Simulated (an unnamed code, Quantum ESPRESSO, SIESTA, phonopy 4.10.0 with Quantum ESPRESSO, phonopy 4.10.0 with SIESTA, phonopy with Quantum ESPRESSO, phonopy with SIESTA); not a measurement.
## LiBeI3 (Pm-3m): what a setting does to phonons from forces

Aim: how the phonons of LiBeI3 (Pm-3m) from displaced cells move with one setting.

Calculated with Quantum ESPRESSO 7.5; DFT LDA, plane waves, GBRV ultrasoft pseudopotentials (first level).

This is a report of a sequence of runs, with most program output left out.

The structure was built from a prototype and need not be the compound's stable phase.

### 1. Set-up

The structure is cubic, space group Pm-3m (No. 221). Conventional cell: a = 5.194 Å, b = 5.194 Å, c = 5.194 Å, α = 90.00°, β = 90.00°, γ = 90.00°. Li has 12 I at 3.67 Å nearest. Be has 6 I at 2.60 Å nearest. Nearest to I lie 2 Be at 2.60 Å. Farther neighbours and most contacts between anions are not listed.

### 2. A first look

A cheap run with smearing and empty bands tells whether the crystal has a gap, which sets the smearing width and the k meshes later on.

This step: DFT LDA, scalar-relativistic, plane waves, PAW; PAW set soft_1 (unnamed code).

input.yaml

```yaml
crystal:
  lattice:
    - [5.194, 0.0, 0.0]
    - [0.0, 5.194, 0.0]
    - [0.0, 0.0, 5.194]
  atoms:
    - { symbol: Li, position: [0.0, 0.0, 0.0] }
    - { symbol: Be, position: [0.5, 0.5, 0.5] }
    - { symbol: I, position: [0.5, 0.5, 0.0] }
    - { symbol: I, position: [0.5, 0.0, 0.5] }
    - { symbol: I, position: [0.0, 0.5, 0.5] }
kpoints:
  mp_grid: { grid: [4, 4, 4] }
hamiltonian:
  xc: lda
  pseudopotentials: { kind: paw, paw: { folder: soft_1 }, xc_functional: pbe }
scf:
  occupations: { method: gaussian, width: 0.1 }
output:
  forces: true
  stress: true
  eigenvalues: true
```

Run with:

```sh
> dft run input.yaml --threads 4 --pin off --max-ram 9216MiB --backend cpu --events-out ev --progress --plain --runs-dir out
```

Elapsed: 2 s, on 4 threads of Intel Xeon at 2.50GHz (Skylake/Cascade Lake), shared host; peak memory 0.43 GiB.

Worked out from the results:

* pressure: 1.701 GPa
* volume per atom: 28.02 Å³
* gap on the k-mesh: 0 eV

No gap opens on this mesh, so smearing is kept; the start stands at 1.7 GPa.

### 3. Relaxing the cell, Quantum ESPRESSO LDA

A level has its own equilibrium cell, which is sought here; levels that aren't relaxed below take the first one's cell. Plane waves with GBRV ultrasoft potentials: the basis doesn't move with the atoms and converges with the cutoff.

This step: DFT LDA, plane waves, GBRV ultrasoft pseudopotentials (Quantum ESPRESSO 7.5).

relax.py

```python
import os
import numpy as np
from ase.io import read, write
from ase.calculators.espresso import Espresso, EspressoProfile
from ase.constraints import FixSymmetry
from ase.optimize import BFGS
from ase.filters import FrechetCellFilter

def calculator(label):
    return Espresso(profile=EspressoProfile(command='mpirun -n 4 pw.x -nk 4', pseudo_dir=os.path.abspath('pseudo')), directory=label,
                    pseudopotentials={'Li': 'Li.upf', 'Be': 'Be.upf', 'I': 'I.upf'}, kpts=(8, 8, 8),
                    input_data=dict(ecutwfc=61.0, ecutrho=366.0, occupations='smearing', smearing='fd', degauss=0.00735, conv_thr=1e-10,
                                    mixing_beta=0.7, electron_maxstep=200, tprnfor=True, tstress=True, disk_io='none'))

atoms = read('POSCAR')
atoms.set_constraint(FixSymmetry(atoms, symprec=1e-3))
atoms.calc = calculator('relax')
opt = BFGS(FrechetCellFilter(atoms), trajectory='relax.traj')
if not opt.run(fmax=0.002, steps=80):
    raise RuntimeError('relaxation not converged')
print('cell', atoms.cell.cellpar().round(4), 'volume per atom', round(atoms.get_volume() / len(atoms), 4))
```

POSCAR

```
Li Be I 
 1.0000000000000000
     5.1940000000000000    0.0000000000000000    0.0000000000000000
     0.0000000000000000    5.1940000000000000    0.0000000000000000
     0.0000000000000000    0.0000000000000000    5.1940000000000000
 Li  Be  I  
   1   1   3
Direct
  0.0000000000000000  0.0000000000000000  0.0000000000000000
  0.5000000000000000  0.5000000000000000  0.5000000000000000
  0.5000000000000000  0.5000000000000000  0.0000000000000000
  0.5000000000000000  0.0000000000000000  0.5000000000000000
  0.0000000000000000  0.5000000000000000  0.5000000000000000
```

Run with:

```sh
> python relax.py
```

Step by step:

| step | energy less that of the first step (eV) | volume (Å³) |
| --- | --- | --- |
| 1 | 0.0000 | 140.12 |
| 2 | -0.0031 | 140.45 |
| 3 | -0.0316 | 146.46 |
| 4 | -0.0317 | 146.78 |

| conventional cell, symmetrised | before | after | change |
| --- | --- | --- | --- |
| a (Å) | 5.194 | 5.275 | +1.6 % |
| b (Å) | 5.194 | 5.275 | +1.6 % |
| c (Å) | 5.194 | 5.275 | +1.6 % |
| volume (Å³/atom) | 28.02 | 29.36 | +4.8 % |

Final coordinates:

```
CELL_PARAMETERS angstrom
5.27499 0.00000 0.00000
0.00000 5.27499 0.00000
0.00000 0.00000 5.27499
ATOMIC_POSITIONS crystal
Li 0.00000 0.00000 0.00000
Be 0.50000 0.50000 0.50000
I 0.50000 0.50000 0.00000
I 0.50000 0.00000 0.50000
I 0.00000 0.50000 0.50000
```

Worked out from the results:

* volume per atom: 29.36 Å³

The cutoff is raised for this step, since the stress converges more slowly than the forces and a low one would shrink the cell.

### 4. Displaced cells, Quantum ESPRESSO LDA (own cell)

At the zone centre all cells move alike, so single atoms of the unit cell are moved, by 0.02 Å along the few directions that symmetry leaves unlike. A plane-wave run of another program serves as the yardstick of the series.

forces.py

```python
import os
import numpy as np
from ase.io import read, write
from ase.calculators.espresso import Espresso, EspressoProfile
from glob import glob

def calculator(label):
    return Espresso(profile=EspressoProfile(command='mpirun -n 4 pw.x -nk 4', pseudo_dir=os.path.abspath('pseudo')), directory=label,
                    pseudopotentials={'Li': 'Li.upf', 'Be': 'Be.upf', 'I': 'I.upf'}, kpts=(8, 8, 8),
                    input_data=dict(ecutwfc=45.0, ecutrho=270.0, occupations='smearing', smearing='fd', degauss=0.00735, conv_thr=1e-10,
                                    mixing_beta=0.7, electron_maxstep=200, tprnfor=True, tstress=False, disk_io='none'))

forces = []
for name in sorted(glob('POSCAR-*')):
    atoms = read(name, format='vasp')
    atoms.calc = calculator(name.replace('POSCAR', 'disp'))
    forces.append(atoms.get_forces())
    print(name, 'energy', round(atoms.get_potential_energy(), 6), 'eV  largest force', round(float(abs(forces[-1]).max()), 5), 'eV/A', flush=True)
np.save('forces.npy', np.array(forces))
```

POSCAR

```
Li Be I 
 1.0000000000000000
     5.2749931000000005    0.0000000000000000    0.0000000000000000
     0.0000000000000000    5.2749931000000005    0.0000000000000000
     0.0000000000000000    0.0000000000000000    5.2749931000000005
 Li  Be  I  
   1   1   3
Direct
  0.0000000000000000  0.0000000000000000  0.0000000000000000
  0.5000000000000000  0.5000000000000000  0.5000000000000000
  0.5000000000000000  0.5000000000000000  0.0000000000000000
  0.5000000000000000  0.0000000000000000  0.5000000000000000
  0.0000000000000000  0.5000000000000000  0.5000000000000000
```

displace.py

```python
import phonopy
from phonopy.interface.calculator import read_crystal_structure, write_supercells_with_displacements

cell, info = read_crystal_structure('POSCAR', interface_mode='vasp')
ph = phonopy.Phonopy(cell, supercell_matrix=[1, 1, 1], primitive_matrix='P')
ph.generate_displacements(distance=0.02)
write_supercells_with_displacements('vasp', ph.supercell, ph.supercells_with_displacements)
ph.save('phonopy_disp.yaml')
print(len(ph.supercells_with_displacements), 'displaced supercells of', len(ph.supercell), 'atoms')
```

Run with:

```sh
> python displace.py
> python forces.py
```

The largest force components lie between 0.015 and 0.036 eV/Å. The forces are taken at 45 Ry, well under the cutoff of the relaxation, so they carry a larger basis error.

### 5. From forces to phonons, Quantum ESPRESSO LDA (own cell)

Forces over shifts give the constants, symmetry fills in the rest, and the drift of the forces is removed so that the acoustic modes vanish at Γ.

phonons.py

```python
import numpy as np
import phonopy

ph = phonopy.load('phonopy_disp.yaml', produce_fc=False, is_nac=False)
f = np.load('forces.npy')
ph.forces = f - f.mean(axis=1, keepdims=True)
ph.produce_force_constants()
ph.symmetrize_force_constants()
ph.run_qpoints([[0, 0, 0]])
print('THz', np.round(ph.qpoints.frequencies[0], 3))
ph.set_irreps([0, 0, 0], degeneracy_tolerance=0.05)
ph.show_irreps()
```

Run with:

```sh
> python phonons.py
```

Worked out from the results:

```
highest optical zone-centre mode (no LO-TO term) : 96.32 cm⁻¹
lowest optical zone-centre mode                  : -237.3 cm⁻¹
```

No LO-TO term; unit eigenvectors of the mass-weighted matrix. Modes at Γ, with each element's share of the kinetic energy (negative means imaginary):

| mode | frequency (cm⁻¹) | symmetry | Li % | Be % | I % |
| --- | --- | --- | --- | --- | --- |
| 1 | -237.3 | T1u | 1 | 96 | 3 |
| 2 | -237.3 | T1u | 1 | 96 | 3 |
| 3 | -237.3 | T1u | 1 | 96 | 3 |
| 4 | -172.8 | T1u | 96 | 1 | 3 |
| 5 | -172.8 | T1u | 96 | 1 | 3 |
| 6 | -172.8 | T1u | 96 | 1 | 3 |
| 7 | -26.3 | T2u | 0 | 0 | 100 |
| 8 | -26.3 | T2u | 0 | 0 | 100 |
| 9 | -26.3 | T2u | 0 | 0 | 100 |
| 10 | 0.0 | T1u | 2 | 2 | 96 |
| 11 | 0.0 | T1u | 2 | 2 | 96 |
| 12 | 0.0 | T1u | 2 | 2 | 96 |
| 13 | 96.3 | T1u | 1 | 0 | 99 |
| 14 | 96.3 | T1u | 1 | 0 | 99 |
| 15 | 96.3 | T1u | 1 | 0 | 99 |

Displacements in mode 2 (-237.3 cm⁻¹), the largest set to 1:
```
Li1  0.00  0.03  0.12
Be2  0.00  0.29  1.00
I3   0.00 -0.01 -0.03
I4   0.00 -0.01 -0.02
I5   0.00 -0.01 -0.02
```

Displacements in mode 14 (96.3 cm⁻¹), the largest set to 1:
```
Li1  0.01  0.34 -0.55
Be2  0.00 -0.13  0.21
I3   0.01  0.31  1.00
I4   0.01 -0.62 -0.49
I5  -0.01  0.31 -0.49
```

The lowest optical mode at Γ is imaginary, 237i cm⁻¹.

### 6. Forces on displaced atoms, cutoff 600 Ry

The cutoff sets the plane-wave basis or, with atomic orbitals, the real-space grid on which the energy ripples as atoms move; second derivatives magnify both errors, so it is scanned. Strictly confined atomic orbitals (SZP) keep the basis small; forces then carry an error of the basis and a ripple from the real-space grid.

This step: DFT LDA, numerical atomic orbitals (SZP), PseudoDojo norm-conserving pseudopotentials converted to PSML (SIESTA 5.4.2).

forces.py

```python
import os
import numpy as np
from ase.io import read, write
from ase.units import Rydberg
from ase.calculators.siesta import Siesta
from ase.calculators.siesta.parameters import Species
from glob import glob

def calculator(label):
    return Siesta(label='siesta', directory=label, command='mpirun -n 4 siesta < PREFIX.fdf > PREFIX.out', xc='PW92', basis_set='SZP',
                  energy_shift=0.005 * Rydberg, mesh_cutoff=600 * Rydberg, spin='non-polarized', pseudo_path=os.path.abspath('pseudo'), symlink_pseudos=True,
                  species=[Species(symbol=e, basis_set='SZP', pseudopotential=e + '.psml') for e in ['Li', 'Be', 'I']],
                  fdf_arguments={'kgrid.MonkhorstPack': ['8 0 0 0.0', '0 8 0 0.0', '0 0 8 0.0'], 'SCF.DM.Tolerance': 1e-6, 'MaxSCFIterations': 200, 'SCF.MustConverge': True,
                                 'ElectronicTemperature': '0.1 eV', 'SCF.Mixer.Weight': 0.2, 'SCF.Mixer.History': 8, 'Diag.ParallelOverK': True, 'PAO.Polarization.NonPerturbative': True})

forces = []
for name in sorted(glob('POSCAR-*')):
    atoms = read(name, format='vasp')
    atoms.calc = calculator(name.replace('POSCAR', 'disp'))
    forces.append(atoms.get_forces())
    print(name, 'energy', round(atoms.get_potential_energy(), 6), 'eV  largest force', round(float(abs(forces[-1]).max()), 5), 'eV/A', flush=True)
np.save('forces.npy', np.array(forces))
```

POSCAR is that of step 4.

displace.py is that of step 4.

Run with:

```sh
> python displace.py
> python forces.py
```

The largest force components lie between 0.014 and 0.048 eV/Å.

### 7. From forces to phonons, cutoff 600 Ry

phonons.py is that of step 5.

Run with:

```sh
> python phonons.py
```

The highest optical mode goes from 96 cm⁻¹ in the first run to 104 cm⁻¹ in the same cell.

### 8. Side by side: Quantum ESPRESSO LDA GBRV ultrasoft 45 (own cell) and SIESTA LDA SZP, grid 600 Ry

Both runs label their modes, so like is set beside like.

Worked out from the results:

- root-mean-square difference: 11.77 cm⁻¹
- largest difference: 21.3 cm⁻¹

Optical modes, paired by symmetry label. Frequencies side by side, by row:

| q (reciprocal lattice) | mode | Quantum ESPRESSO LDA GBRV ultrasoft 45 (own cell) (cm⁻¹) | SIESTA LDA SZP, grid 600 Ry (cm⁻¹) |
| --- | --- | --- | --- |
| 0 0 0 | 1 | -237.3 | -216 |
| 0 0 0 | 2 | -237.3 | -216 |
| 0 0 0 | 3 | -237.3 | -216 |
| 0 0 0 | 4 | -172.8 | -169.3 |
| 0 0 0 | 5 | -172.8 | -169.3 |
| 0 0 0 | 6 | -172.8 | -169.3 |
| 0 0 0 | 7 | -26.33 | -31.74 |
| 0 0 0 | 8 | -26.33 | -31.74 |
| 0 0 0 | 9 | -26.33 | -31.74 |
| 0 0 0 | 13 | 96.32 | 104 |
| 0 0 0 | 14 | 96.32 | 104 |
| 0 0 0 | 15 | 96.32 | 104 |

The largest difference on the solved modes is 21.3 cm⁻¹, 9.0 % of the first level's largest frequency in size, on a mode that goes from 237i to 216i cm⁻¹.

### 9. Forces on displaced atoms, cutoff 80 Ry

Edit forces.py of step 6 so:

```diff
@@ -10,3 +10,3 @@
     return Siesta(label='siesta', directory=label, command='mpirun -n 4 siesta < PREFIX.fdf > PREFIX.out', xc='PW92', basis_set='SZP',
-                  energy_shift=0.005 * Rydberg, mesh_cutoff=600 * Rydberg, spin='non-polarized', pseudo_path=os.path.abspath('pseudo'), symlink_pseudos=True,
+                  energy_shift=0.005 * Rydberg, mesh_cutoff=80 * Rydberg, spin='non-polarized', pseudo_path=os.path.abspath('pseudo'), symlink_pseudos=True,
                   species=[Species(symbol=e, basis_set='SZP', pseudopotential=e + '.psml') for e in ['Li', 'Be', 'I']],
```

POSCAR is that of step 6.

displace.py is that of step 6.

Run with:

```sh
> python displace.py
> python forces.py
```

The largest force components lie between 0.016 and 0.049 eV/Å. The forces don't sum to zero: up to 0.0043 eV/Å is left over, a ripple of the grid that the frequencies inherit.

### 10. Force constants by phonopy, cutoff 80 Ry

phonons.py is that of step 7.

Run with:

```sh
> python phonons.py
```

The highest optical mode goes from 96 cm⁻¹ in the first run to 104 cm⁻¹ in the same cell.

### 11. Side by side: Quantum ESPRESSO LDA GBRV ultrasoft 45 (own cell) and SIESTA LDA SZP, grid 80 Ry

Numbers from this step:

- root-mean-square difference: 15.6 cm⁻¹
- largest difference: 29.47 cm⁻¹

Optical modes, paired by symmetry label. Frequencies side by side, by row:

| q (reciprocal lattice) | mode | Quantum ESPRESSO LDA GBRV ultrasoft 45 (own cell) (cm⁻¹) | SIESTA LDA SZP, grid 80 Ry (cm⁻¹) |
| --- | --- | --- | --- |
| 0 0 0 | 1 | -237.3 | -207.9 |
| 0 0 0 | 2 | -237.3 | -207.9 |
| 0 0 0 | 3 | -237.3 | -207.9 |
| 0 0 0 | 4 | -172.8 | -171.5 |
| 0 0 0 | 5 | -172.8 | -171.5 |
| 0 0 0 | 6 | -172.8 | -171.5 |
| 0 0 0 | 7 | -26.33 | -32.41 |
| 0 0 0 | 8 | -26.33 | -32.41 |
| 0 0 0 | 9 | -26.33 | -32.41 |
| 0 0 0 | 13 | 96.32 | 104.5 |
| 0 0 0 | 14 | 96.32 | 104.5 |
| 0 0 0 | 15 | 96.32 | 104.5 |

The largest difference on the solved modes is 29.5 cm⁻¹, 12 % of the first level's largest frequency in size, on a mode that goes from 237i to 208i cm⁻¹.

### 12. Displaced cells, cutoff 150 Ry

Edit forces.py of step 9 so:

```diff
@@ -10,3 +10,3 @@
     return Siesta(label='siesta', directory=label, command='mpirun -n 4 siesta < PREFIX.fdf > PREFIX.out', xc='PW92', basis_set='SZP',
-                  energy_shift=0.005 * Rydberg, mesh_cutoff=80 * Rydberg, spin='non-polarized', pseudo_path=os.path.abspath('pseudo'), symlink_pseudos=True,
+                  energy_shift=0.005 * Rydberg, mesh_cutoff=150 * Rydberg, spin='non-polarized', pseudo_path=os.path.abspath('pseudo'), symlink_pseudos=True,
                   species=[Species(symbol=e, basis_set='SZP', pseudopotential=e + '.psml') for e in ['Li', 'Be', 'I']],
```

POSCAR is that of step 9.

displace.py is that of step 9.

Run with:

```sh
> python displace.py
> python forces.py
```

The largest force components lie between 0.014 and 0.048 eV/Å.

### 13. Force constants by phonopy, cutoff 150 Ry

phonons.py is that of step 10.

Run with:

```sh
> python phonons.py
```

The highest optical mode goes from 96 cm⁻¹ in the first run to 104 cm⁻¹ in the same cell.

### 14. Side by side: Quantum ESPRESSO LDA GBRV ultrasoft 45 (own cell) and SIESTA LDA SZP, grid 150 Ry

Numbers from this step:

```yaml
root_mean_square_difference: 12.33 cm⁻¹
largest_difference: 22.07 cm⁻¹
```

Optical modes, paired by symmetry label. Frequencies side by side, by row:

| q (reciprocal lattice) | mode | Quantum ESPRESSO LDA GBRV ultrasoft 45 (own cell) (cm⁻¹) | SIESTA LDA SZP, grid 150 Ry (cm⁻¹) |
| --- | --- | --- | --- |
| 0 0 0 | 1 | -237.3 | -215.3 |
| 0 0 0 | 2 | -237.3 | -215.3 |
| 0 0 0 | 3 | -237.3 | -215.3 |
| 0 0 0 | 4 | -172.8 | -168.3 |
| 0 0 0 | 5 | -172.8 | -168.3 |
| 0 0 0 | 6 | -172.8 | -168.3 |
| 0 0 0 | 7 | -26.33 | -32.35 |
| 0 0 0 | 8 | -26.33 | -32.35 |
| 0 0 0 | 9 | -26.33 | -32.35 |
| 0 0 0 | 13 | 96.32 | 104.4 |
| 0 0 0 | 14 | 96.32 | 104.4 |
| 0 0 0 | 15 | 96.32 | 104.4 |

The largest difference on the solved modes is 22.1 cm⁻¹, 9.3 % of the first level's largest frequency in size, on a mode that goes from 237i to 215i cm⁻¹.

### 15. Forces on displaced atoms, cutoff 250 Ry

Edit forces.py of step 12 so:

```diff
@@ -10,3 +10,3 @@
     return Siesta(label='siesta', directory=label, command='mpirun -n 4 siesta < PREFIX.fdf > PREFIX.out', xc='PW92', basis_set='SZP',
-                  energy_shift=0.005 * Rydberg, mesh_cutoff=150 * Rydberg, spin='non-polarized', pseudo_path=os.path.abspath('pseudo'), symlink_pseudos=True,
+                  energy_shift=0.005 * Rydberg, mesh_cutoff=250 * Rydberg, spin='non-polarized', pseudo_path=os.path.abspath('pseudo'), symlink_pseudos=True,
                   species=[Species(symbol=e, basis_set='SZP', pseudopotential=e + '.psml') for e in ['Li', 'Be', 'I']],
```

POSCAR is that of step 12.

displace.py is that of step 12.

Run with:

```sh
> python displace.py
> python forces.py
```

The largest force components lie between 0.014 and 0.048 eV/Å.

### 16. Force constants by phonopy, cutoff 250 Ry

phonons.py is that of step 13.

Run with:

```sh
> python phonons.py
```

The highest optical mode goes from 96 cm⁻¹ in the first run to 104 cm⁻¹ in the same cell.

### 17. Side by side: Quantum ESPRESSO LDA GBRV ultrasoft 45 (own cell) and SIESTA LDA SZP, grid 250 Ry

Numbers from this step:

```
root-mean-square difference : 11.48 cm⁻¹
largest difference          : 20.75 cm⁻¹
```

Optical modes, paired by symmetry label. Frequencies side by side, by row:

| q (reciprocal lattice) | mode | Quantum ESPRESSO LDA GBRV ultrasoft 45 (own cell) (cm⁻¹) | SIESTA LDA SZP, grid 250 Ry (cm⁻¹) |
| --- | --- | --- | --- |
| 0 0 0 | 1 | -237.3 | -216.6 |
| 0 0 0 | 2 | -237.3 | -216.6 |
| 0 0 0 | 3 | -237.3 | -216.6 |
| 0 0 0 | 4 | -172.8 | -169.6 |
| 0 0 0 | 5 | -172.8 | -169.6 |
| 0 0 0 | 6 | -172.8 | -169.6 |
| 0 0 0 | 7 | -26.33 | -31.76 |
| 0 0 0 | 8 | -26.33 | -31.76 |
| 0 0 0 | 9 | -26.33 | -31.76 |
| 0 0 0 | 13 | 96.32 | 103.9 |
| 0 0 0 | 14 | 96.32 | 103.9 |
| 0 0 0 | 15 | 96.32 | 103.9 |

The largest difference on the solved modes is 20.8 cm⁻¹, 8.7 % of the first level's largest frequency in size, on a mode that goes from 237i to 217i cm⁻¹.

[end of part 1 of 2]

[Host names and launcher messages were left out of these logs when they were recorded.]

[Logs are printed without paths, hosts, clocks, repeated set-up lines and the standing remarks that a program may print on its own settings, such as how far it seeks lower states.]

[Hosts, paths, dates, database ids (printed as entryN), source tags and the programs' standing remarks are cut or masked in the printed files.]
